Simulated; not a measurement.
# From PBE to G0W0: WS2/WS2 (multilayer of trigonal-prismatic sheets)

Aim: the quasiparticle gap of WS2/WS2 (multilayer of trigonal-prismatic sheets), starting from PBE.

Main program and level: unnamed code; PBE, then G0W0 on it, plane waves, PAW.

### Step 1. Starting point

The cell holds 6 atoms: 2 W and 4 S. Its edges and angles: a = 3.185 Å, b = 3.185 Å, c = 45.800 Å, α = 90.0°, β = 90.0°, γ = 120.0°. Regions: layer 1 (WS2), 3 atoms (1 W and 2 S); layer 2 (WS2), 3 atoms (1 W and 2 S). Vacuum lies along c.

The start is a generated structure, not a measured one. At the settings of the band run the largest force is still 0.12 eV/Å. Spin-orbit coupling is left out unless a step names it. The default PAW set here is soft_2. Its files were made with PBE. The Coulomb interaction is cut off across the vacuum.

### Step 2. Relaxation

The structure is relaxed first.

This step: DFT, PBE-D3(BJ), plane waves, PAW.

The input, input.yaml:

```yaml
crystal:
  lattice:
    - [3.185, 0.0, 0.0]
    - [-1.5925, 2.7582909111, 0.0]
    - [0.0, 0.0, 45.8]
  atoms:
    - { symbol: W, position: [0.3333333333, 0.6666666667, 0.4329694323] }
    - { symbol: S, position: [0.6666666667, 0.3333333333, 0.4672489083] }
    - { symbol: S, position: [0.6666666667, 0.3333333333, 0.3986899563] }
    - { symbol: W, position: [0.6666666667, 0.3333333333, 0.5670305677] }
    - { symbol: S, position: [0.3333333333, 0.6666666667, 0.6013100437] }
    - { symbol: S, position: [0.3333333333, 0.6666666667, 0.5327510917] }
  periodic: [true, true, false]
kpoints:
  mp_grid: { grid: [9, 9, 1] }
hamiltonian:
  xc: pbe
  dispersion: d3bj
scf:
  occupations: { method: fermi_dirac, width: 0.02 }
relax:
  f_tol: 0.01
  max_steps: 100
  cell: {}
output:
  write_density: true
  write_potential: true
  elf: true
  volumetric_format: npy
```

Command:

```console
> dft run input.yaml --threads 3 --pin off --max-ram 92160MiB --backend cuda --events-out ev --progress --plain --runs-dir out --devices 1 --max-vram 13GiB
```

Numbers of over 12 decimals in the logs are rounded to 6 here.

The program printed:

```text
GPUs: using 1 of 1 available (devices: 1).
Engine: dft, x86_64-unknown-linux-gnu
Pseudopotentials: kind: paw
Pseudopotential: W, paw, valence charge 14, recommended cutoff 420 eV (normal), W.paw
Pseudopotential: S, paw, valence charge 6, recommended cutoff 420 eV (normal), S.paw
Functional definition: PBE
  parameter kappa = 0.804
  parameter beta = 0.066725
  exchange = pbe_x(kappa = kappa, mu = beta*pi^2/3)
  correlation = pbe_c(beta = beta)
device memory: the entry about to start is reckoned to put 2.7 GiB on a device that reports 54.9 GiB free (of which the cap on the GPU budget leaves the run 13.0 GiB)
GPU FFT provider: cuFFT
GPU libraries: cuBLAS 13.8.2, cuFFT 12.4.0, cuSOLVER 12.3.4
Crystal: 6 atoms, lattice volume = 402.360 Å³
Basis set: ecut = 420 eV, 7917 PW (Γ), exchange–correlation on 48×48×640 points (8 copies of the dense FFT grid, shifted against one another)
Bands: 32, of which v1, the nominal top of the filled ones, is band 26 counted from 1 (25 counted from 0)
Symmetry: 12 space group operations
Space group: P-3m1 (ITA 164), of the structure as read, at distance tolerance 7.4e-5 Å
k-points: 12 of 81
Non-local potential: W, projectors of the file, l = 0: 3, l = 1: 2, l = 2: 2, l = 3: 1
Non-local potential: S, projectors of the file, l = 0: 2, l = 1: 2, l = 2: 2
PAW form: soft (Blöchl's): semilocal exchange-correlation on the pseudo side does not see the compensation charge
PAW one-centre angular grid: W, 590 points (default); XC on 64 Gauss nodes
PAW one-centre angular grid: S, 110 points (default); XC on 64 Gauss nodes
Initial density: superposition of atomic densities (neutral atoms: chi_scale 0, normalization atom), corrected by the library's trained network
Initial wavefunctions: pseudopotential atomic-orbital guess
GPU buffer pool allocated for 184320 grid points (all kernels)
GPU transforms: local potential and band sums: pruned to the plane-wave sphere, on 24×24×320
Functional: x = pbe(κ = 0.804, μ = 0.219515), c = pbe(β = 0.066725)
SCF iter   1: F=—  HF=-24384.974788 eV  |F-HF|=—  |Δ(HF+E_count)|=         —  Δρ=2.77e-3  dr2=3.92e-2  ethr=1.77e-3  ⟨swp⟩=15.0  Hψ=2985  notcnv=0
preconditioner: auto → Resta (q_TF=auto, 1.940 Å⁻¹)  ε∞=2.8  [insulator: Δε(μ)=1.329 eV  Ē_g=8.313 eV  σ=0.020 eV  W_gap=1.00  n_scr=28 (ndim 8)  ℏωp=11.1 eV  f_vac=0.716  D(μ)=0.00/eV (n_scr^D=0)  ε∞_Penn≈2.8  vacuum switching on, ρ_ref=5.0e-3 e/Å³]
SCF iter   2: F=—  HF=-24384.984273 eV  |F-HF|=—  |Δ(HF+E_count)|=   9.49e-3  Δρ=1.71e-3  dr2=3.15e-2  ethr=7.54e-5  ⟨swp⟩=5.1  Hψ=1156  notcnv=0
SCF iter   3: F=—  HF=-24384.982772 eV  |F-HF|=—  |Δ(HF+E_count)|=   1.50e-3  Δρ=1.11e-3  dr2=2.21e-3  ethr=6.06e-5  ⟨swp⟩=3.6  Hψ=704  notcnv=0
SCF iter   4: F=—  HF=-24384.986413 eV  |F-HF|=—  |Δ(HF+E_count)|=   3.64e-3  Δρ=5.38e-4  dr2=2.65e-3  ethr=4.25e-6  ⟨swp⟩=3.7  Hψ=990  notcnv=0
SCF iter   5: F=—  HF=-24384.986407 eV  |F-HF|=—  |Δ(HF+E_count)|=   6.06e-6  Δρ=1.33e-4  dr2=1.46e-4  ethr=4.25e-6  ⟨swp⟩=2.4  Hψ=552  notcnv=0
SCF iter   6: F=—  HF=-24384.986383 eV  |F-HF|=—  |Δ(HF+E_count)|=   2.38e-5  Δρ=3.62e-5  dr2=1.09e-5  ethr=2.80e-7  ⟨swp⟩=3.2  Hψ=871  notcnv=0
SCF iter   7: F=—  HF=-24384.986416 eV  |F-HF|=—  |Δ(HF+E_count)|=   3.32e-5  Δρ=8.14e-6  dr2=1.10e-6  ethr=2.09e-8  ⟨swp⟩=3.2  Hψ=788  notcnv=0
SCF iter   8: F=-24384.986416 eV  HF=-24384.986416 eV  |F-HF|=2.37e-8  |Δ(HF+E_count)|=   4.25e-8  Δρ=2.27e-6  dr2=4.79e-8  ethr=1.92e-10  ⟨swp⟩=14.9  Hψ=4753  notcnv=0
SCF 1 converged in 8 iterations: F = -24384.986416 eV  dr2 = 4.79e-8
  greatest PAW one-centre occupation: 1.000 electrons in one spin orbital (limit 2), on the W atom at site 3 (counted from 0), in its partial waves of l = 0
relax step   1: F+E_penalty+E_count = -24384.98641626 eV  Δ(F+E_penalty+E_count) = +0.000e0 eV  max|allowed force component| = 7.462e-2 eV/Å  Δτ_max = 0.0000 Å  P = -3.504 N/m  Ω = 402.360 Å³  fix = [c, alpha, beta]  reactions: c -0.000 N/m  (8 SCF iters, dr2 threshold 1.00e-7 eV, accepted)
[...]
relax step   2: F+E_penalty+E_count = -24384.97644758 eV  Δ(F+E_penalty+E_count) = +9.969e-3 eV  max|allowed force component| = 2.669e-1 eV/Å  Δτ_max = 0.1316 Å  P = +2.367 N/m  Ω = 389.058 Å³  energy of the carried Pulay correction = +6.242e-4 eV  fix = [c, alpha, beta]  (9 SCF iters, dr2 threshold 6.00e-7 eV, rejected (line search))
[...]
relax step   3: F+E_penalty+E_count = -24385.00292888 eV  Δ(F+E_penalty+E_count) = -1.651e-2 eV  max|allowed force component| = 4.996e-2 eV/Å  Δτ_max = 0.0118 Å  P = +0.036 N/m  Ω = 394.723 Å³  energy of the carried Pulay correction = +3.558e-4 eV  fix = [c, alpha, beta]  reactions: c +0.000 N/m  (14 SCF iters, accepted)
[...]
relax step   4: F+E_penalty+E_count = -24385.00118159 eV  Δ(F+E_penalty+E_count) = +1.747e-3 eV  max|allowed force component| = 1.764e-1 eV/Å  Δτ_max = 0.0410 Å  P = +0.779 N/m  Ω = 395.130 Å³  energy of the carried Pulay correction = +3.367e-4 eV  fix = [c, alpha, beta]  (8 SCF iters, dr2 threshold 1.56e-7 eV, rejected (line search))
[...]
relax step   5: F+E_penalty+E_count = -24385.00391101 eV  Δ(F+E_penalty+E_count) = -9.821e-4 eV  max|allowed force component| = 1.258e-2 eV/Å  Δτ_max = 0.0205 Å  P = +0.024 N/m  Ω = 395.100 Å³  energy of the carried Pulay correction = +3.381e-4 eV  fix = [c, alpha, beta]  reactions: c +0.000 N/m  (11 SCF iters, accepted)
[...]
relax step   6: F+E_penalty+E_count = -24385.00407285 eV  Δ(F+E_penalty+E_count) = -1.618e-4 eV  max|allowed force component| = 4.212e-4 eV/Å  Δτ_max = 0.0134 Å  P = -0.007 N/m  Ω = 395.290 Å³  energy of the carried Pulay correction = +3.291e-4 eV  fix = [c, alpha, beta]  reactions: c -0.000 N/m  (10 SCF iters, dr2 threshold 9.90e-9 eV, accepted)
[...]
relax step   7: F+E_penalty+E_count = -24385.00375275 eV  Δ(F+E_penalty+E_count) = +3.201e-4 eV  max|allowed force component| = 5.033e-4 eV/Å  Δτ_max = 0.0000 Å  P = -0.007 N/m  Ω = 395.290 Å³  fix = [c, alpha, beta]  reactions: c -0.000 N/m  stress off target by 7.16e-3 N/m on what of the cell is left free  SCF on the basis re-selected at this cell (its energy is not comparable with the rows above)  (7 SCF iters)
basis re-selected at this cell: Δ(F+E_penalty+E_count) = +3.201e-4 eV, ΔP = -0.001 N/m vs the last step (what re-selecting the basis moved, of the pressure what is left beyond the Pulay correction that the steps carried, after the strain that the cell walked since its last selection, with what the two solves' SCF thresholds leave and, on support functions, any second-order correction that the steps lacked; it is no m [...]
SCF converged after 7 iterations
Free energy (F): -24385.003753 eV
Harris-Foulkes:  -24385.003753 eV  (|F-HF|=2.18e-11)
Internal energy: -24385.003753 eV  (E = F + TS)
E sigma→0 (E₀):  -24385.003753 eV
Fermi energy:    -4.567493 eV
--- Per-component energies (eV) ---
  E_band       = -1244.911580
  E_kinetic    = 1333.561618
  E_local      = -221118.415921  (includes V_loc(G=0)·N_el)
  E_nonlocal   = 114.698416
  E_hartree    = 109763.036253
  E_xc         = -924.719505
  E_vxc        = -830.606390  (∫ρ·V_xc dr)
  E_paw        = -19526.293110  (= ΣΔE_a)
  E_vpaw       = -270.222244  (= ΣTr[D̂ρ^β])
  E_aug_tail   = -0.000125  (compensation charges beyond the density's cutoff)
  E_ewald      = 105975.345092
  E_disp       = -2.216471  (pairwise vdW)
  E_smearing   = -0.000000  (= −TS)
  E_closure    = 0.000000  (closes the sum)
  Σ components = -24385.003753   (vs F -24385.003753, Δ=0.00e0)
--- Forces (eV/Å), atoms counted from 1 ---
  atom   1  W      0.00000000     0.00000000     0.00008085
  atom   2  S      0.00000000    -0.00000000     0.00004903
  atom   3  S     -0.00000000     0.00000000    -0.00050326
  atom   4  W     -0.00000000    -0.00000000    -0.00008085
  atom   5  S     -0.00000000    -0.00000000     0.00050326
  atom   6  S     -0.00000000     0.00000000    -0.00004903
  max |Σ_I F_I| component: 4.63e-18 eV/Å
--- 2D stress c σ (N/m, compression-positive) ---
       -0.007157       0.000000       0.000000
        0.000000      -0.007157      -0.000000
        0.000000      -0.000000      -0.000000
  P = ½ c Tr σ = -0.0072 N/m
--- Band table (eV; the first three rows and the last of 12) ---
  k-point 0: bands = [... 22 lower, -7.2444, -7.2444, -6.0166, -5.2675, -2.7693, -2.7693, -2.7514, -2.7514, ... 2 higher]
  k-point 1: bands = [... 22 lower, -7.2044, -6.8470, -6.0625, -5.5709, -3.0850, -2.9701, -2.8927, -2.8687, ... 2 higher]
  k-point 2: bands = [... 22 lower, -7.4625, -7.0666, -6.4546, -6.3829, -3.5746, -3.1543, -3.1480, -3.0086, ... 2 higher]
  k-point 11: bands = [... 22 lower, -8.0862, -8.0862, -5.7603, -5.6402, -3.7612, -3.7612, -2.7677, -2.0927, ... 2 higher]
--- Relaxed structure (6 steps of the walk, 4 accepted, 1 SCFs on fresh bases) ---
  F+E_penalty+E_count = -24385.00375275 eV   max|allowed force component| = 5.033e-4 eV/Å   (the final SCF, on the basis selected at the relaxed cell)
  cell:  # Å, volume = 395.2904 Å³
    - [3.156895, 0, 0]
    - [-1.578447, 2.733951, 0]
    - [0, 0, 45.8]
  atoms:
    - { symbol: W, position: [0.333333, 0.666667, 0.433593] }
    - { symbol: S, position: [0.666667, 0.333333, 0.467973] }
    - { symbol: S, position: [0.666667, 0.333333, 0.399173] }
    - { symbol: W, position: [0.666667, 0.333333, 0.566407] }
    - { symbol: S, position: [0.333333, 0.666667, 0.600827] }
    - { symbol: S, position: [0.333333, 0.666667, 0.532027] }
```

Run time: 19 s. Hardware: 1 × NVIDIA H100 80GB HBM3 (shared by 6 runs) with 3 threads of AMD EPYC 7R13 (Zen 3), shared host; peak memory 1 GiB.

Relaxation path:

```tsv
step	energy less that of the first step (eV)	largest force component (eV/Å)	volume (Å³)
1	0.0000	0.0746	402.36
2	0.0100	0.2669	389.06
3	-0.0165	0.0500	394.72
4	-0.0148	0.1764	395.13
5	-0.0175	0.0126	395.10
6	-0.0177	0.0004	395.29
7*	-0.0173	0.0005	395.29
```

Relaxation steps marked * repeat the geometry before them on a plane-wave basis chosen anew for their cell, so energy and pressure can jump there. Relaxation steps 2, 4 were tried and not accepted.

The run keeps the 12 symmetry operations that it works with, so distortions that break them were not tested.

```tsv
cell as run	before	after	change
a (Å)	3.185	3.157	-0.9 %
b (Å)	3.185	3.157	-0.9 %
```

The atoms that moved most (Å, along periodic axes as changes of fractional coordinates times the final cell, across vacuum about the mean position):

```tsv
atom	dx	dy	dz	length
S2	0.000	0.000	0.033	0.033
S6	0.000	0.000	-0.033	0.033
W1	0.000	0.000	0.029	0.029
W4	0.000	0.000	-0.029	0.029
S5	0.000	0.000	-0.022	0.022
S3	0.000	0.000	0.022	0.022
```

The relaxed structure:

```xyz
6
Lattice="3.1569 0.0000 0.0000 -1.5784 2.7340 0.0000 0.0000 0.0000 45.8000" Properties=species:S:1:pos:R:3
W     0.0000    1.8226   19.8586
S     1.5784    0.9113   21.4332
S     1.5784    0.9113   18.2821
W     1.5784    0.9113   25.9414
S     0.0000    1.8226   27.5179
S     0.0000    1.8226   24.3668
```

The program's warnings for this run: band table not solved further.

### Step 3. Bands along the symmetry lines

Levels along a band path and on the mesh show where this functional puts the band edges.

This step: DFT, PBE, plane waves, PAW.

The cell differs from the one that the last finished run ended in (c 45.800 → 41.700 Å).

The input, input.yaml:

```yaml
crystal:
  lattice:
    - [3.1568945706, 0.0, 0.0]
    - [-1.5784472853, 2.7339508952, 0.0]
    - [0.0, 0.0, 41.7]
  atoms:
    - { symbol: W, position: [0.3333333333, 0.6666666667, 0.4270641574] }
    - { symbol: S, position: [0.6666666667, 0.3333333333, 0.4648241863] }
    - { symbol: S, position: [0.6666666667, 0.3333333333, 0.3892596599] }
    - { symbol: W, position: [0.6666666667, 0.3333333333, 0.5729358426] }
    - { symbol: S, position: [0.3333333333, 0.6666666667, 0.6107403401] }
    - { symbol: S, position: [0.3333333333, 0.6666666667, 0.5351758137] }
  periodic: [true, true, false]
kpoints:
  mp_grid: { grid: [9, 9, 1] }
  band_path:
    path:
      - [0, 0, 0]
      - [0.5, 0, 0]
      - [0.3333333333333, 0.3333333333333, 0]
      - [0, 0, 0]
    npoints: 10
hamiltonian:
  xc: pbe
scf:
  occupations: { method: fermi_dirac, width: 0.02 }
  n_extra_bands: 6
output:
  eigenvalues: true
  forces: true
  stress: true
  write_density: true
  write_potential: true
  elf: true
  volumetric_format: npy
```

The program printed:

```text
[...]
GPUs: using 1 of 1 available (devices: 1).
[...]
GPU FFT provider: cuFFT
GPU libraries: cuBLAS 13.8.2, cuFFT 12.4.0, cuSOLVER 12.3.4
Crystal: 6 atoms, lattice volume = 359.904 Å³
Basis set: ecut = 420 eV, 6919 PW (Γ), exchange–correlation on 48×48×576 points (8 copies of the dense FFT grid, shifted against one another)
Bands: 32, of which v1, the nominal top of the filled ones, is band 26 counted from 1 (25 counted from 0)
Symmetry: 12 space group operations
[...]
k-points: 12 of 81
[...]
GPU buffer pool allocated for 165888 grid points (all kernels)
[...]
SCF iter   1: F=—  HF=-24382.775047 eV  |F-HF|=—  |Δ(HF+E_count)|=         —  Δρ=3.02e-3  dr2=4.18e-2  ethr=1.77e-3  ⟨swp⟩=14.4  Hψ=2943  notcnv=0
[...]
SCF iter   9: F=-24382.787293 eV  HF=-24382.787293 eV  |F-HF|=1.03e-8  |Δ(HF+E_count)|=   7.54e-9  Δρ=1.18e-6  dr2=1.22e-8  ethr=1.92e-10  ⟨swp⟩=19.6  Hψ=4676  notcnv=0
SCF 1 converged in 9 iterations: F = -24382.787293 eV  dr2 = 1.22e-8
[...]
NSCF: frozen V_eff on 31 k-points
SCF converged after 9 iterations
Free energy (F): -24382.787293 eV
[...]
Internal energy: -24382.787293 eV  (E = F + TS)
E sigma→0 (E₀):  -24382.787293 eV
Fermi energy:    -4.567513 eV
[...]
--- Forces (eV/Å), atoms counted from 1 ---
  atom   1  W      0.00000000     0.00000000    -0.08631874
  atom   2  S      0.00000000    -0.00000000    -0.02193064
  atom   3  S      0.00000000    -0.00000000    -0.11500485
  atom   4  W      0.00000000    -0.00000000     0.08631874
  atom   5  S      0.00000000     0.00000000     0.11500485
  atom   6  S      0.00000000     0.00000000     0.02193064
  max |Σ_I F_I| component: 1.73e-17 eV/Å
--- 2D stress c σ (N/m, compression-positive) ---
        4.290123       0.000000       0.000000
        0.000000       4.290123       0.000000
        0.000000       0.000000       0.000000
  P = ½ c Tr σ = 4.2901 N/m
--- Band table (eV; the first three rows and the last of 12) ---
  k-point 0: bands = [... 22 lower, -7.2444, -7.2444, -6.0166, -5.2675, -2.7693, -2.7693, -2.7514, -2.7514, ... 2 higher]
  k-point 1: bands = [... 22 lower, -7.2044, -6.8470, -6.0625, -5.5710, -3.0850, -2.9702, -2.8928, -2.8687, ... 2 higher]
  k-point 2: bands = [... 22 lower, -7.4626, -7.0666, -6.4546, -6.3829, -3.5747, -3.1543, -3.1480, -3.0086, ... 2 higher]
  k-point 11: bands = [... 22 lower, -8.0862, -8.0862, -5.7603, -5.6402, -3.7612, -3.7612, -2.7677, -2.0928, ... 2 higher]
```

Elapsed: 9.2 s, on 1 × NVIDIA H100 80GB HBM3 (shared by 6 runs) with 3 threads; peak memory 1 GiB.

The column dr2 measures how far the density is from self-consistency, as an energy; F and HF (Harris–Foulkes) agree once it is small.

This step gave:

- filled bands: 26
- gap: 1.353 eV
- valence top at: Γ
- conduction bottom at: k = (0.167, 0.167, 0.000)
- least direct gap: 1.879 eV
- cell height: 41.7 Å
- thickness between outer atoms: 9.236 Å
- ionisation potential (top face): 5.267 eV
- electron affinity (top face): 3.914 eV

Over mesh and path the gap is 1.353 eV, from k = Γ to k = (0.167, 0.167, 0.000). The least direct gap found is 1.879 eV, at k = (0.333, 0.333, 0.000). On the 9×9×1 mesh alone the same run gives 1.450 eV, so that mesh misses an edge of PBE: 1.450 − 1.353 = +0.097 eV.

The electronic bands at the labelled points (eV, zero at the top of the highest nominally filled band):

```tsv
point	band 23	band 24	band 25	band 26	band 27	band 28	band 29	band 30
Γ	-1.98	-1.98	-0.75	0.00	2.50	2.50	2.52	2.52
halfway	-2.30	-1.91	-1.37	-1.29	1.70	2.09	2.15	2.22
M	-1.71	-1.58	-1.44	-1.34	2.52	2.55	2.87	3.04
halfway	-2.75	-2.51	-0.94	-0.79	2.18	2.23	3.00	3.21
K	-2.82	-2.82	-0.49	-0.37	1.51	1.51	2.50	3.17
halfway	-1.86	-1.75	-1.32	-1.30	1.35	1.81	2.33	2.51
Γ	-1.98	-1.98	-0.75	0.00	2.50	2.50	2.52	2.52
```

Electrostatic potential energy in the ca plane at fractional y = 0.333, with atoms of S and W within 0.2 Å of it. With pseudopotentials it is smooth inside the atoms' cores, unlike the true potential.

Values in eV, 5 rows by 16 columns, each cell a mean:
```
  0   0   0   0   0   0 -10 -31 -10 -11 -31  -8  -1  -5 -31 -34
  0   0   0   0   0   0 -20 -39 -12 -16 -40 -16  -1  -5 -42 -45
  0   0   0   0   0   0 -11 -31 -10 -12 -32  -8  -1  -5 -31 -34
  0   0   0   0   0   0  -2  -6 -16 -15  -6  -2  -3 -11  -9 -10
  0   0   0   0   0   0  -2  -6 -16 -15  -5  -2  -3 -10  -9  -9
```
Columns run along c (16.0 Å, from fractional 0.22 to 0.60 of the cell; values clipped at the 3rd and 97th percentile), rows up along a (3.2 Å). Atoms in or near the plane, at fractional coordinates: S at (0.46, 0.67), S at (0.39, 0.67), W at (0.57, 0.67).

ELF in the ca plane at fractional y = 0.333, with atoms of S and W within 0.2 Å of it. It is the smooth field of the valence electrons, not physical close to the nuclei.

Ten even steps from '0' (0.00) to '9' (0.94), each cell a mean:
```
00000000000000146898886322588887301355324542
00000000000001368996467423774599600122256564
00000000000001479994047423650289710012264156
00000000000001368997577423775699600123256664
00000000000000136888886322588887202456424532
00000000000000001234542232245432015777642224
00000000000000000001221243112100026887753345
00000000000000001345653222246542014777632224
```
Columns run along c (16.0 Å, from fractional 0.22 to 0.60 of the cell), rows up along a (3.2 Å). Atoms in or near the plane, at fractional coordinates: S at (0.46, 0.67), S at (0.39, 0.67), W at (0.57, 0.67).

(Continued in part 2 of 2.)

[Paths, hosts, dates, memory and timing lines, banners, echoed tables and standing remarks are left out of the program output.]

[Logs are printed without paths, hosts, clocks, repeated set-up lines and the standing remarks that a program may print on its own settings, such as how far it seeks lower states.]

[Runs of the session that timed out or met a known fault of the program may be left out.]

[Cells called generated may have been cut or substituted from an entry of the Crystallography Open Database or the Materials Project.]

[Hosts, paths, dates, database ids (printed as entryN), source tags and the programs' standing remarks are cut or masked in the printed files.]
